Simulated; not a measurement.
# Screening length and gate capacitance of a two-sheet Bi₂Te₃ stack from the polarisability of its free monolayer

Bi₂Te₃ is built of sheets five atomic planes thick (Te–Bi–Te–Bi–Te), held together by van der Waals forces. Two such sheets, in AB stacking, lie between two gate planes. A device designer wants the capacitance between the gates and the thickness of SiO₂ that would give the same value. If the response of a stack followed from that of its free sheets, one calculation per material would serve for many stacks.

| quantity | symbol | value | unit | origin |
| --- | --- | --- | --- | --- |
| dipole of a cell per unit field along the normal, free Bi₂Te₃ quintuple layer monolayer, atoms held, small fields | α_a | 0.9035 | e Å²/V | computed [1] |
| area of its cell | A_a | 16.41 | Å² | computed [1] |
| distance between the outermost atomic planes of the stack | t | 17.44 | Å | computed [2] |
| area of the stack's cell | A_s | 15.97 | Å² | computed [2] |
| distance between the mid-planes of neighbouring sheets | d_12 | 9.941 | Å | computed [3] |
| gap of the stack along its band path | E_g | 0.5367 | eV | computed [3] |
| distance from the outermost atoms to each gate's charge plane | g | 4 | Å | chosen condition |
| relative permittivity of SiO₂ in the definition of the equivalent oxide thickness | ε_ox | 3.9 | – | convention |

[1] Computed: unnamed code, plane-wave DFT, PBE-D3(BJ), built-in PAW; response to a field along the normal, atoms held.

[2] Computed: unnamed code, plane-wave DFT, PBEsol-D3(BJ), built-in PAW; response to a field along the normal, atoms held.

[3] Computed: unnamed code, plane-wave DFT, PBEsol-D3(BJ), built-in PAW.

Constants: ε_0 = 8.8542×10⁻¹² F/m; e = 1.6022×10⁻¹⁹ C.

## A student's solution (it contains an error)

I convert the vacuum permittivity to the units of the polarisability:

ε̃₀ = (8.8542×10⁻¹² / 1.6022×10⁻¹⁹) × 10⁻¹⁰ = 0.005526 e/(V Å)

The screening length of one sheet is its polarisability per area, divided by ε₀:

ℓₐ = αₐ/(ε̃₀Aₐ) = 0.9035 / (0.005526 × 16.41) = 9.963 Å

Two sheets give

ℓ = 2ℓₐ = 2 × 9.963 = 19.93 Å

The stack is t = 17.44 Å thick, and screening shortens this by ℓ. The difference comes out negative, so I take its magnitude:

C/A = ε₀/|t − ℓ| = 8.8542×10⁻¹² / (|17.44 − 19.93| × 10⁻¹⁰) F/m² = 3.556 µF/cm²

*The remaining sections are the tutor's comments.*

## The voltage also falls outside the atoms

The screening length is worked correctly. The error is in the last line, where t stands in place of the distance between the gates. The field also fills the space between each gate and the outer tellurium atoms, and these two gaps are capacitors in series with the stack.

The negative sign was the warning. With t − ℓ = −2.49 Å, the voltage would oppose the charge that causes it, which no such capacitor can do. Taking the magnitude hid this.

Nor is it a fault that ℓ exceeds t. The length t runs from nucleus to nucleus, while the electrons that screen reach beyond the outer nuclei, here by at least 1 Å on each side.

## Why screening lengths add

Let the gates carry charge densities ±σ. With no free charge between them, the displacement D = σ is the same at every height z. The field is F = (D − P)/ε₀, with P the polarisation averaged over the plane. Integrating from gate to gate, and writing F₀ = D/ε₀ for the field in the vacuum gaps, gives

V = F₀d − (1/ε₀) ∫P dz = F₀d − Σpᵢ/(ε₀A)

where pᵢ is the dipole induced in sheet i per cell of area A. Two approximations follow.

1. The response is linear.
2. Each sheet responds as if it were alone. A laterally uniform polarised sheet makes no field outside itself, so its neighbour feels only F₀. This requires that neighbouring sheets do not overlap.

Then pᵢ = αᵢF₀, and

V = F₀(d − Σℓᵢ), ℓᵢ = αᵢ/(ε₀Aᵢ)

C/A = σ/V = ε₀/(d − ℓ), ℓ = Σℓᵢ

For a uniform slab of thickness tₑ and permittivity ε, P = D(1 − 1/ε), so

ℓ = tₑ(1 − 1/ε)

A strongly screening slab therefore has ℓ just below its electronic thickness tₑ. The calculation of ℓ from α needs no choice of that thickness.

## The capacitance with the gaps included

The distance between the gates is

d = t + 2g = 17.44 + 2 × 4 = 25.44 Å

The vacuum-equivalent thickness is

d_v = d − ℓ = 25.44 − 19.93 = 5.510 Å

With 1 F/m² = 100 µF/cm², the capacitance per area is

C/A = ε₀/d_v = 8.8542×10⁻¹² / (5.510×10⁻¹⁰) × 100 = 1.607 µF/cm²

The equivalent oxide thickness is

EOT = ε_ox d_v = 3.9 × 5.510 / 10 = 2.15 nm

The effective permittivity of the whole space, gaps included, is

ε_eff = d/d_v = 25.44 / 5.510 = 4.62

This last value is not the permittivity of Bi₂Te₃. The two gaps alone measure 8 Å, more than d_v, so the stack acts almost as a metal plate and the chosen gate distance largely sets the capacitance. Moving both gates outwards by 0.1 Å lowers C/A by about 4 %.

The stack's cell is smaller than the monolayer's. The working above keeps ℓₐ unchanged. The other simple guess keeps the dipole per cell and spreads it over the stack's cell:

ℓ′ = 2αₐ/(ε̃₀A_s) = 2 × 0.9035 / (0.005526 × 15.97) = 20.48 Å

## The test against the whole stack

| quantity | estimate | reference | unit | estimate less reference |
| --- | --- | --- | --- | --- |
| screening length; reference: the whole stack in a field, dipole per area over ε₀ times the field | 19.93 | 19.61 (a) | Å | +0.32 (+1.6 %) |
| screening length with the stack's cell area | 20.48 | 19.61 (a) | Å | +0.87 (+4.4 %) |
| capacitance per area; reference: the same gates with the stack's own screening length | 1.607 | 1.519 (a) | µF/cm² | +0.088 (+5.8 %) |

(a) Full calculation, as in [2].

The reference for ℓ is a density-functional calculation of the complete free stack in a uniform field. The reference capacitance puts that ℓ into the same formula with the same gates, so it is not a second test. It shows how the error grows: 0.32 Å is small beside ℓ but not beside d_v.

Keeping ℓₐ works better than keeping the dipole per cell, as expected for a sheet whose ℓ is set mainly by its thickness.

Two causes can explain the remaining excess, and both have the right sign.

- **Overlap of neighbouring sheets (argued).** Since ℓₐ = tₑ(1 − 1/ε), the electronic thickness of a free sheet must exceed 9.963 Å, yet the mid-planes in the stack are only 9.941 Å apart. The facing electron tails therefore compete for the same space. The full calculation gives a local permittivity of about 40 in the middle of the free monolayer. With such an ε throughout, the overlap would be about 0.3 Å, the size of the miss.
- **Different functionals (argued).** The monolayer was computed with PBE and the stack with PBEsol, which generally gives smaller lattices. The two sheets are alike, so no lattice mismatch strains them, and the difference in cell area probably comes mostly from the functionals. It corresponds to a little over 1 % in length. The full calculations also show the free monolayer to be about 0.07 Å thicker, between its outer nuclei, than each sheet in the stack. If ℓ follows this thickness, two sheets gain roughly 0.14 Å.

The difference in thickness would thus cover somewhat under half of the miss. A PBEsol calculation of the monolayer in the stack's cell would separate the two causes properly.

## Where the formula holds

**Number of sheets.** For two sheets the rule gives ℓ within 2 % and the capacitance within 6 % of the fuller calculation. It should not be carried to thick stacks. Each further sheet would add 9.941 Å to d and 9.963 Å to ℓ, so d_v would shrink as the film grew. In a thick insulating film each added sheet instead raises d_v by d₁₂/ε, with ε the bulk permittivity along the normal.

**Temperature and doping.** The stack must hold no free carriers. The computed gap of 0.5367 eV is some twenty times the thermal energy at room temperature, but it omits spin–orbit coupling, which changes the gap and the band order in Bi₂Te₃. Real samples are also readily doped by native defects. With enough carriers the stack becomes a conducting plate, and the gate gaps and the stack's density of states determine the capacitance.

**Frequency and field.** With the atoms held, the result applies above the lattice vibrations and well below the electronic gap. At lower frequencies the ions add to the screening, though ℓ can rise only by the little that 1/ε still leaves. The field must be weak enough for a linear response and must not drive electrons from one sheet to the other.

**Coupling to the gates.** The gates here are ideal charge planes. A real metal 4 Å from the tellurium atoms would exchange charge with the stack and allow tunnelling, and the metal and stack would then have to be calculated together.

Wall times in the study that this comes from, which may hold more runs than are used here (Bi2Te3, k-mesh 12×12×1, cutoff 420 eV), on shared hosts:

| run | level | atoms | hardware | runs | wall time |
| --- | --- | --- | --- | --- | --- |
| SCF, bands and DOS | PBEsol-D3(BJ) | 10 | 4 threads of AMD EPYC 7R13 (Zen 3) | 2 | 2.4 min each |
| SCF and bands | PBEsol-D3(BJ) | 10 | 4 threads of AMD EPYC 7R13 (Zen 3) | 4 | 2.2 to 2.3 min each |
| SCF, bands and DOS | PBE-D3(BJ) | 5 | 4 threads of Intel Xeon 6975P-C (Granite Rapids) | 2 | 17 to 18 s each |
| SCF and bands | PBE-D3(BJ) | 5 | 4 threads of Intel Xeon 6975P-C (Granite Rapids) | 4 | 12 s each |
